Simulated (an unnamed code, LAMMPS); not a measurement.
# Structural relaxation of amorphous 62SiO2-38TiO2 (mol %) (96 atoms), part 3 of 4

How does amorphous 62SiO2-38TiO2 (mol %) (96 atoms) relax, and what do bonds, charges and levels look like afterwards?

unnamed code; Kohn-Sham DFT, PBE, PAW (set soft_2), plane waves.

The cell: 20 Si, 12 Ti and 64 O. The quench rate of 50 K/ps is orders of magnitude faster than experiment. The starting topology of bonds comes from the classical model. Only the Γ point is sampled in the main run, in a cell whose shortest periodic width is 11 Å.

So far. Step 4 (Cell and atoms relaxed): The relaxation changed the energy by -65.5 meV/atom, and atoms moved by 0.38 Å r.m.s., 1.3 Å at most.

## (6) Single point at the relaxed geometry

One more single point at the end of the walk gives the fuller output and checks the residual forces.

The input, input.yaml:

```yaml
crystal:
  lattice:
    - [11.44898, 0.12353, -0.05489]
    - [0.12353, 10.78889, 0.24245]
    - [-0.05489, 0.24245, 10.91763]
  atoms:
    - { symbol: Si, position: [0.56157, 0.9434, 0.18062] }
    - { symbol: Si, position: [0.36779, 0.34733, 0.8219] }
    - { symbol: Si, position: [0.79689, 0.55957, 0.69837] }
    - { symbol: Si, position: [0.81702, 0.24048, 0.33499] }
    - { symbol: Si, position: [0.06333, 0.16984, 0.96122] }
    - { symbol: Si, position: [0.19682, 0.03646, 0.28785] }
    - { symbol: Si, position: [0.40353, 0.68942, 0.93139] }
    - { symbol: Si, position: [0.70284, 0.00852, 0.42169] }
    - { symbol: Si, position: [0.14257, 0.43161, 0.96056] }
    - { symbol: Si, position: [0.7631, 0.45247, 0.14005] }
    - { symbol: Si, position: [0.93413, 0.92429, 0.55982] }
    - { symbol: Si, position: [0.85743, 0.85371, 0.04111] }
    - { symbol: Si, position: [0.95771, 0.07092, 0.18862] }
    - { symbol: Si, position: [0.51374, 0.9324, 0.9052] }
    - { symbol: Si, position: [0.36727, 0.55812, 0.36716] }
    - { symbol: Si, position: [0.67157, 0.70671, 0.21804] }
    - { symbol: Si, position: [0.53497, 0.04331, 0.63853] }
    - { symbol: Si, position: [0.9861, 0.67627, 0.8675] }
    - { symbol: Si, position: [0.2807, 0.07818, 0.86698] }
    - { symbol: Si, position: [0.58672, 0.26141, 0.48259] }
    - { symbol: Ti, position: [0.20315, 0.71234, 0.7041] }
    - { symbol: Ti, position: [0.5125, 0.45801, 0.1128] }
    - { symbol: Ti, position: [0.21853, 0.36209, 0.55766] }
    - { symbol: Ti, position: [0.23702, 0.76371, 0.17715] }
    - { symbol: Ti, position: [0.40914, 0.19268, 0.24356] }
    - { symbol: Ti, position: [0.00777, 0.20837, 0.56573] }
    - { symbol: Ti, position: [0.0078, 0.6151, 0.51092] }
    - { symbol: Ti, position: [0.66673, 0.33209, 0.86562] }
    - { symbol: Ti, position: [0.03603, 0.54442, 0.19211] }
    - { symbol: Ti, position: [0.62074, 0.57481, 0.48843] }
    - { symbol: Ti, position: [0.8443, 0.05696, 0.80426] }
    - { symbol: Ti, position: [0.23995, 0.0145, 0.58358] }
    - { symbol: O, position: [0.98087, 0.08774, 0.87754] }
    - { symbol: O, position: [0.86621, 0.64111, 0.79558] }
    - { symbol: O, position: [0.75646, 0.43282, 0.77206] }
    - { symbol: O, position: [0.31857, 0.73586, 0.0403] }
    - { symbol: O, position: [0.07211, 0.76317, 0.78505] }
    - { symbol: O, position: [0.8952, 0.17929, 0.6685] }
    - { symbol: O, position: [0.22074, 0.92834, 0.18952] }
    - { symbol: O, position: [0.61283, 0.97466, 0.53109] }
    - { symbol: O, position: [0.055, 0.05407, 0.29674] }
    - { symbol: O, position: [0.75893, 0.36334, 0.26544] }
    - { symbol: O, position: [0.72638, 0.18282, 0.84934] }
    - { symbol: O, position: [0.07472, 0.31268, 0.90855] }
    - { symbol: O, position: [0.57903, 0.97388, 0.03315] }
    - { symbol: O, position: [0.09447, 0.69428, 0.16153] }
    - { symbol: O, position: [0.06919, 0.55371, 0.90477] }
    - { symbol: O, position: [0.25457, 0.99169, 0.41616] }
    - { symbol: O, position: [0.57184, 0.19175, 0.61654] }
    - { symbol: O, position: [0.881, 0.53986, 0.58066] }
    - { symbol: O, position: [0.86372, 0.93392, 0.68882] }
    - { symbol: O, position: [0.66274, 0.972, 0.28528] }
    - { symbol: O, position: [0.06559, 0.36792, 0.59703] }
    - { symbol: O, position: [0.51469, 0.78058, 0.90512] }
    - { symbol: O, position: [0.83538, 0.96629, 0.44959] }
    - { symbol: O, position: [0.19845, 0.19871, 0.53643] }
    - { symbol: O, position: [0.46495, 0.55946, 0.99033] }
    - { symbol: O, position: [0.13727, 0.44039, 0.11132] }
    - { symbol: O, position: [0.6859, 0.38553, 0.0348] }
    - { symbol: O, position: [0.24071, 0.84172, 0.61502] }
    - { symbol: O, position: [0.83657, 0.13245, 0.23954] }
    - { symbol: O, position: [0.02211, 0.54875, 0.35716] }
    - { symbol: O, position: [0.97399, 0.78219, 0.52201] }
    - { symbol: O, position: [0.46073, 0.29815, 0.12093] }
    - { symbol: O, position: [0.19136, 0.10288, 0.98013] }
    - { symbol: O, position: [0.46603, 0.60048, 0.46919] }
    - { symbol: O, position: [0.66052, 0.56512, 0.1587] }
    - { symbol: O, position: [0.50929, 0.36983, 0.84028] }
    - { symbol: O, position: [0.14578, 0.5978, 0.59579] }
    - { symbol: O, position: [0.93392, 0.9393, 0.13054] }
    - { symbol: O, position: [0.79787, 0.93858, 0.93136] }
    - { symbol: O, position: [0.94223, 0.74714, 0.9865] }
    - { symbol: O, position: [0.32338, 0.38456, 0.68277] }
    - { symbol: O, position: [0.55008, 0.79064, 0.19983] }
    - { symbol: O, position: [0.48047, 0.24041, 0.38824] }
    - { symbol: O, position: [0.9254, 0.26196, 0.42161] }
    - { symbol: O, position: [0.88997, 0.50731, 0.12033] }
    - { symbol: O, position: [0.04255, 0.02202, 0.55434] }
    [... 12 atom lines left out ...]
    - { symbol: O, position: [0.6323, 0.40147, 0.48778] }
    - { symbol: O, position: [0.36096, 0.19921, 0.84701] }
    - { symbol: O, position: [0.28453, 0.44944, 0.42032] }
    - { symbol: O, position: [0.44465, 0.50809, 0.24989] }
    - { symbol: O, position: [0.20343, 0.0506, 0.74846] }
    - { symbol: O, position: [0.27902, 0.41977, 0.91662] }
kpoints:
  mp_grid: { grid: [1, 1, 1] }
hamiltonian:
  xc: pbe
scf:
  occupations: { method: fermi_dirac, width: 0.025 }
output:
  forces: true
  stress: true
  populations: true
  dos:
    method: { smearing: { sigma: 0.08 } }
    de: 0.05
    projected: { site_lists: { O: [O], Si: [Si], Ti: [Ti] } }
  eigenvalues: true
  write_density: true
  write_potential: true
  volumetric_format: npy
```

The run is started by

```console
> dft run input.yaml --threads 4 --pin off --max-ram 8192MiB --backend cpu --events-out ev --progress --plain --runs-dir out
```

Numbers of over 12 decimals in the logs are rounded to 6 here.

The log of the run:

```text
[...]
Crystal: 96 atoms, lattice volume = 1347.690 Å³
Basis set: ecut = 420 eV, 26309 PW (Γ), exchange–correlation on 160×150×150 points (8 copies of the dense FFT grid, shifted against one another)
Bands: 400, of which v1, the nominal top of the filled ones, is band 304 counted from 1 (303 counted from 0)
Symmetry: 1 space group operations
[...]
k-points: 1
[...]
SCF iter   1: F=—  HF=-79135.527657 eV  |F-HF|=—  |Δ(HF+E_count)|=         —  Δρ=3.35e-3  dr2=1.90e-1  ethr=1.77e-3  ⟨swp⟩=6.0  Hψ=1567  notcnv=0  defer=63
[...]
SCF iter  12: F=-79135.514586 eV  HF=-79135.514586 eV  |F-HF|=4.32e-9  |Δ(HF+E_count)|=   7.24e-8  Δρ=1.91e-6  dr2=5.31e-8  ethr=1.64e-11  ⟨swp⟩=19.0  Hψ=3203  notcnv=0
SCF 1 converged in 12 iterations: F = -79135.514586 eV  dr2 = 5.31e-8
[...]
SCF converged after 12 iterations
Free energy (F): -79135.514586 eV
[...]
Internal energy: -79135.514586 eV  (E = F + TS)
E sigma→0 (E₀):  -79135.514586 eV
Fermi energy:    4.636773 eV
[...]
--- Forces (eV/Å), atoms counted from 1 ---
  atom   1  Si     0.00307468    -0.00338465    -0.00707152
  atom   2  Si    -0.01338759    -0.00373945    -0.01942929
  atom   3  Si     0.00437610    -0.00397594    -0.00096868
  atom   4  Si    -0.01006351    -0.00068958    -0.00346399
  atom   5  Si    -0.00728153     0.00775957    -0.00121317
  atom   6  Si     0.00411193    -0.00922635     0.00476667
  atom   7  Si     0.00367402     0.00914058     0.00046301
  atom   8  Si     0.00342762    -0.00227934    -0.00903837
  atom   9  Si    -0.00524907     0.00495965    -0.00135789
  atom  10  Si     0.00337048    -0.00804705    -0.01398025
  atom  11  Si     0.01331661    -0.01884455    -0.01288686
  atom  12  Si     0.00330786     0.01114448    -0.01183135
  atom  13  Si     0.00534202     0.00557313    -0.00788291
  atom  14  Si    -0.00540959    -0.00323247     0.00494034
[...]
atom  95  O      0.00371854     0.00910668     0.00285715
  atom  96  O      0.00075965    -0.00364312    -0.00498172
  max |Σ_I F_I| component: 6.13e-5 eV/Å
--- Stress (GPa, compression-positive) ---
        0.043270       0.007396      -0.005750
        0.007395      -0.020575       0.017497
       -0.005751       0.017497      -0.006058
  P = ⅓ Tr σ = 0.0055 GPa (0.055 kbar)
--- Band table (eV) ---
[...]
--- Löwdin populations: 96 sites ---
  site symbol       q [e]
     0     Si      2.2467
     1     Si      2.2719
     2     Si      2.2788
[...]
95      O      6.7841
  spilling = 0.008980 (of n_electrons = 608.000000)
```

It took 27 s on 4 threads of Arm Neoverse V1, shared host; peak memory 1.8 GiB; 1.7 min of CPU time.

Numbers from this run:

```
free energy                                      : -79135.5146 eV
free energy per atom                             : -824.3283 eV/atom
SCF cycles                                       : 12
pressure                                         : 0.005546 GPa
r.m.s. force component                           : 0.00674 eV/Å
longest force                                    : 0.03093 eV/Å
Fermi energy                                     : 4.637 eV
gap (highest filled to lowest empty level) : 2.847 eV
spilling of the projection                       : 0.00898
```

Löwdin charges by element and coordination (they lack the spilled electrons, 0.057 e an atom on average):

```
element  coordination  atoms  mean charge (e)  spread   least    most
      O           all     64           -0.721  0.0658  -0.805  -0.530
      O             2     59           -0.719  0.0672  -0.805  -0.530
      O             3      5           -0.743  0.0404  -0.781  -0.669
     Si           all     20             1.74  0.0253    1.68    1.78
     Ti           all     12             1.41  0.0261    1.36    1.45
     Ti             4      8             1.41  0.0265    1.36    1.45
     Ti             5      3             1.40  0.0271    1.37    1.43
     Ti             6      1             1.42       0    1.42    1.42
```

Density of states as counts of states in windows of 1 eV (from the Fermi level), total and the larger projections:

```
from (eV)  to (eV)  total   O p  Ti d  Si p
      -10       -9    8.2   5.6   0.1   0.6
       -9       -8   15.8  10.9   0.4   1.4
       -8       -7   18.6  13.9   0.4   2.9
       -7       -6   38.1  28.3   2.8   4.5
       -6       -5   43.5  33.7   3.7   3.5
       -5       -4   79.1  65.1   8.5   2.2
       -4       -3   80.3  71.0   5.3   1.5
       -3       -2   70.5  65.4   2.9   0.7
       -2       -1   20.0  18.8   0.7   0.2
       -1        1    0.0   0.0   0.0   0.0
        1        2   16.2   2.2  13.1   0.3
        2        3   47.7   6.9  36.8   0.8
        3        4   35.9   6.9  23.4   0.7
        4        5   20.2   4.2  11.7   0.8
```

Between -26 and -10 eV lie 138 more states.

The stored curve holds about 512 of the 608 electrons; the rest, give or take the few that broadening carries across the Fermi level, lie in deeper levels below its range.

The levels nearest the highest filled one (over half full), pooled over k-points and spins:

```
level less the highest filled one (eV)  occupation
                                -0.270           2
                                -0.229           2
                                -0.193           2
                                -0.144           2
                               -0.0255           2
                                     0           2
                                  2.85           0
                                  2.98           0
                                  3.02           0
                                  3.11           0
                                  3.13           0
                                  3.32           0
```

Electrostatic potential energy in the ac plane at fractional y = 0.183, with atoms of Si and Ti and O within 0.2 Å of it. With pseudopotentials it is smooth inside the atoms' cores, unlike the true potential.

Ten even steps from '_' (-37 eV) to '@' (10 eV), each cell a mean:
```
::______==%%@@@@@@@@@@@@@@@@@@@@@@@@@@@@@@@@@@@@@@@@@@@@@@@@@@##
--____..++%%@@@@@@@@@@%%@@@@@@@@@@@@@@@@@@@@@@%%@@@@@@@@@@@@@@##
##++==**##%%@@%%%%%%++::--##@@@@@@@@@@@@@@%%--..--%%@@@@@@@@@@%%
@@%%%%%%@@@@@@%%%%##::____++@@@@@@@@@@@@@@##..____**@@@@@@@@@@@@
@@@@@@@@@@@@@@@@@@%%**--==%%@@@@@@@@@@@@@@@@++--==%%@@@@@@@@@@@@
@@@@@@@@@@@@@@@@@@@@@@@@@@@@@@@@@@@@@@@@@@@@@@@@@@@@@@@@@@@@@@@@
@@@@@@@@@@@@@@@@@@@@@@@@@@@@@@@@@@@@@@@@@@@@@@@@@@@@@@##====%%@@
%%%%%%@@@@@@@@@@@@@@@@@@@@@@@@@@@@##**##@@@@@@@@@@@@@@--____--%%
==++##%%@@@@@@@@@@@@@@@@@@@@@@@@##..__..##@@@@@@@@@@@@++....==++
__..==##%%##++##@@@@@@@@@@@@@@@@##..__..##@@@@@@@@@@@@@@####==..
__..--####::__..**@@@@@@@@@@@@@@%%##++**%%@@@@@@@@@@@@@@@@##==..
::--**%%%%--__::##@@@@@@@@@@@@@@%%##****##%%%%@@@@@@@@@@@@%%**--
####%%@@@@%%##%%@@@@@@@@@@@@@@@@%%##++++**++--++%%@@@@@@@@@@%%##
@@@@@@@@@@@@@@@@@@@@@@@@@@@@@@##%%%%######..____==%%%%%%%%@@@@@@
@@@@@@@@@@@@@@@@@@@@@@@@@@@@##++**%%%%%%%%--__..==++==**##%%@@@@
@@@@@@@@@@@@@@@@@@@@@@%%########%%@@@@@@@@%%####**::..--**%%@@@@
@@@@@@@@@@@@@@##**##%%++--::--**%%@@@@@@@@@@@@%%##==::==##%%@@@@
@@@@@@@@@@@@**..__..**::______--##%%@@@@@@@@@@@@%%##--==##%%@@@@
@@@@@@@@@@@@##..__::**--____..==##%%@@@@@@@@@@@@@@%%====##%%%%%%
%%@@@@@@@@@@@@%%**%%%%**----==**%%@@@@@@@@@@@@@@@@@@%%%%@@%%%%%%
::++@@@@@@@@@@@@@@@@@@%%%%##%%%%@@@@@@@@@@@@@@@@@@@@@@@@@@@@##--
__..##@@@@@@@@@@@@@@@@@@@@@@@@@@@@@@@@@@@@@@@@@@@@@@@@@@@@@@++__
..--**##%%@@@@@@@@@@@@@@@@@@@@@@@@@@@@@@@@@@@@@@@@@@@@@@@@@@%%--
++::..--**%%@@@@@@@@@@@@@@@@@@@@@@@@@@@@@@@@@@@@@@@@@@@@@@@@@@##
```
Columns run along a (11.4 Å; values clipped at the 3rd and 97th percentile), rows up along c (10.9 Å). Atoms in or near the plane, at fractional coordinates: Si at (0.06, 0.96), Ti at (0.41, 0.24), O at (0.90, 0.67), O at (0.73, 0.85), O at (0.57, 0.62), O at (0.20, 0.54), O at (0.70, 0.42), O at (0.25, 0.24), O at (0.00, 0.09), O at (0.36, 0.85).

Valence density in the ac plane at fractional y = 0.183, with atoms of Si and Ti and O within 0.2 Å of it. It is the smooth field of the valence electrons, not physical close to the nuclei.

Values in e/Å³, 13 rows by 16 columns, each cell a mean:
```
0.2 0.2 0.5 0.4 0.1 0.2 0.2 0.0 0.0 0.0 0.1 0.2 0.2 0.0 0.0 0.2
0.3 0.2 0.1 0.1 0.4 3.2 2.5 0.2 0.0 0.0 0.5 4.0 2.1 0.1 0.1 0.2
0.1 0.0 0.0 0.1 0.3 2.0 1.5 0.1 0.0 0.0 0.3 2.3 1.2 0.2 0.1 0.1
0.1 0.0 0.0 0.0 0.0 0.1 0.1 0.0 0.1 0.2 0.1 0.1 0.1 0.7 2.3 0.6
1.0 0.1 0.1 0.2 0.1 0.0 0.0 0.1 1.8 4.0 0.6 0.0 0.1 1.2 4.7 1.6
6.3 0.9 1.5 3.5 0.6 0.0 0.0 0.1 1.2 2.6 0.5 0.1 0.0 0.1 0.4 3.0
1.1 0.2 1.1 2.5 0.4 0.0 0.0 0.1 0.3 0.3 0.6 1.1 0.3 0.1 0.2 0.7
0.1 0.0 0.1 0.1 0.0 0.0 0.2 1.0 0.7 0.3 1.9 5.3 1.1 0.2 0.4 0.4
0.0 0.0 0.0 0.2 0.4 0.2 0.6 0.8 0.4 0.1 0.3 0.8 0.5 0.4 0.3 0.1
0.1 0.0 0.1 2.4 4.3 1.6 7.1 3.2 0.1 0.0 0.0 0.1 0.6 1.8 0.6 0.1
0.5 0.1 0.1 0.9 1.6 0.6 2.8 1.2 0.1 0.0 0.0 0.0 0.3 0.8 0.3 0.4
4.5 0.5 0.0 0.1 0.1 0.0 0.1 0.1 0.0 0.0 0.0 0.0 0.0 0.0 0.2 2.9
1.7 0.4 0.3 0.2 0.1 0.0 0.0 0.0 0.0 0.0 0.0 0.0 0.0 0.0 0.1 1.0
```
Columns run along a (11.4 Å), rows up along c (10.9 Å). Atoms in or near the plane, at fractional coordinates: Si at (0.06, 0.96), Ti at (0.41, 0.24), O at (0.90, 0.67), O at (0.73, 0.85), O at (0.57, 0.62), O at (0.20, 0.54), O at (0.70, 0.42), O at (0.25, 0.24), O at (0.00, 0.09), O at (0.36, 0.85).

Mean Löwdin charges: O -0.72, Si +1.74, Ti +1.41 e (they miss 0.90 % of the electrons, so they add up to more than the cell's charge). The largest share in the top eV of filled states is O p (95 % of the projected weight), and in the lowest eV of empty states Ti d (82 % of the projected weight).

Local excerpt of 13 atoms (numbers count through the whole input) about O78, which has 3 bonded neighbours where the commonest count for O is 2; x, y, z are measured from there.

```
atom      x      y      z  distance (Å)  bonds  Löwdin charge (e)
 O78   0.00   0.00   0.00          0.00      3              -0.78
Si11  -1.25  -1.07   0.04          1.65      4               1.70
Ti26  -0.38   2.01   0.17          2.05      5               1.37
Ti32   2.26  -0.05   0.31          2.28      6               1.42
 O56   1.81   1.92  -0.16          2.64      3              -0.67
 O51  -2.07  -0.94   1.46          2.70      2              -0.72
 O55  -2.37  -0.65  -1.15          2.71      2              -0.78
 O38  -1.67   1.71   1.29          2.72      2              -0.59
 O63  -0.81  -2.60  -0.41          2.76      2              -0.71
 O41   0.16   0.28  -2.81          2.82      2              -0.78
 O95   1.83   0.38   2.12          2.83      2              -0.76
 O48   2.43  -0.33  -1.53          2.89      2              -0.72
 O60   2.24  -1.91   0.61          3.01      2              -0.53
```

The column of bonds counts only the pairs O-Si within 2.12 Å, O-Ti within 2.64 Å; other neighbours, such as metal atoms beside each other in a compound, aren't counted, and periodic images can show an atom twice.

## (7) K-mesh 2×2×2

A denser mesh tests the sampling of the Brillouin zone.

Edit input.yaml of step 6 so:

```diff
@@ -8,3 +8,3 @@
 kpoints:
-  mp_grid: { grid: [1, 1, 1] }
+  mp_grid: { grid: [2, 2, 2] }
 hamiltonian:
@@ -22,4 +22 @@
   eigenvalues: true
-  write_density: true
-  write_potential: true
-  volumetric_format: npy
```

The log of the run:

```text
[...]
Crystal: 96 atoms, lattice volume = 1347.690 Å³
Basis set: ecut = 420 eV, 26309 PW (Γ), exchange–correlation on 160×150×150 points (8 copies of the dense FFT grid, shifted against one another)
Bands: 400, of which v1, the nominal top of the filled ones, is band 304 counted from 1 (303 counted from 0)
Symmetry: 1 space group operations
[...]
k-points: 8
[...]
SCF iter   1: F=—  HF=-79135.556911 eV  |F-HF|=—  |Δ(HF+E_count)|=         —  Δρ=3.33e-3  dr2=1.87e-1  ethr=1.77e-3  ⟨swp⟩=5.9  Hψ=12577  notcnv=0  defer=480
[...]
SCF iter  11: F=—  HF=-79135.544348 eV  |F-HF|=—  |Δ(HF+E_count)|=   2.92e-7  Δρ=3.11e-6  dr2=1.47e-7  ethr=1.64e-10  ⟨swp⟩=2.0  Hψ=4040  notcnv=0  defer=728
SCF iter  12: F=-79135.544348 eV  HF=-79135.544348 eV  |F-HF|=5.60e-9  |Δ(HF+E_count)|=   7.29e-8  Δρ=1.92e-6  dr2=5.35e-8  ethr=1.64e-11  ⟨swp⟩=14.1  Hψ=15749  notcnv=0
SCF 1 converged in 12 iterations: F = -79135.544348 eV  dr2 = 5.35e-8
[...]
SCF converged after 12 iterations
Free energy (F): -79135.544348 eV
[...]
Internal energy: -79135.544348 eV  (E = F + TS)
E sigma→0 (E₀):  -79135.544348 eV
Fermi energy:    4.654811 eV
[...]
Σ components = -79135.544348   (vs F -79135.544348, Δ=0.00e0)
--- Forces (eV/Å), atoms counted from 1 ---
  atom   1  Si     0.00296262    -0.00068397     0.00136220
  atom   2  Si    -0.01332399    -0.00418263    -0.02206245
  atom   3  Si     0.00377312    -0.00381883    -0.00131042
  atom   4  Si    -0.00893402     0.00011871    -0.00510625
[...]
atom  96  O      0.00169084    -0.00243484    -0.00405761
  max |Σ_I F_I| component: 6.16e-5 eV/Å
--- Stress (GPa, compression-positive) ---
        0.052181       0.008775      -0.005522
        0.008773      -0.017072       0.014218
       -0.005522       0.014219      -0.001125
  P = ⅓ Tr σ = 0.0113 GPa (0.113 kbar)
--- Band table (eV; the first three rows and the last of 8) ---
[...]
--- Löwdin populations: 96 sites ---
  site symbol       q [e]
     0     Si      2.2467
     1     Si      2.2718
     2     Si      2.2786
[...]
95      O      6.7838
  spilling = 0.008981 (of n_electrons = 608.000000)
```

The job ended after 4.5 min (4 threads; peak memory 6.2 GiB).

The program notes that it cut back its work space to fit the memory limit.

Geometry and reference: those of the single point at the relaxed geometry.

Forces differ from those of the single point at the relaxed geometry by 5.1 meV/Å r.m.s.; the energy by -0.31 meV/atom and the gap by -0.061 eV. It took 4.5 min and 12 cycles; the reference's time can't be set against it, since the two runs asked for unlike analyses.

[end of part 3 of 4]

[Logs are printed without paths, hosts, clocks, repeated set-up lines and the standing remarks that a program may print on its own settings, such as how far it seeks lower states.]

[Hosts, paths, dates, database ids (printed as entryN), source tags and the programs' standing remarks are cut or masked in the printed files.]
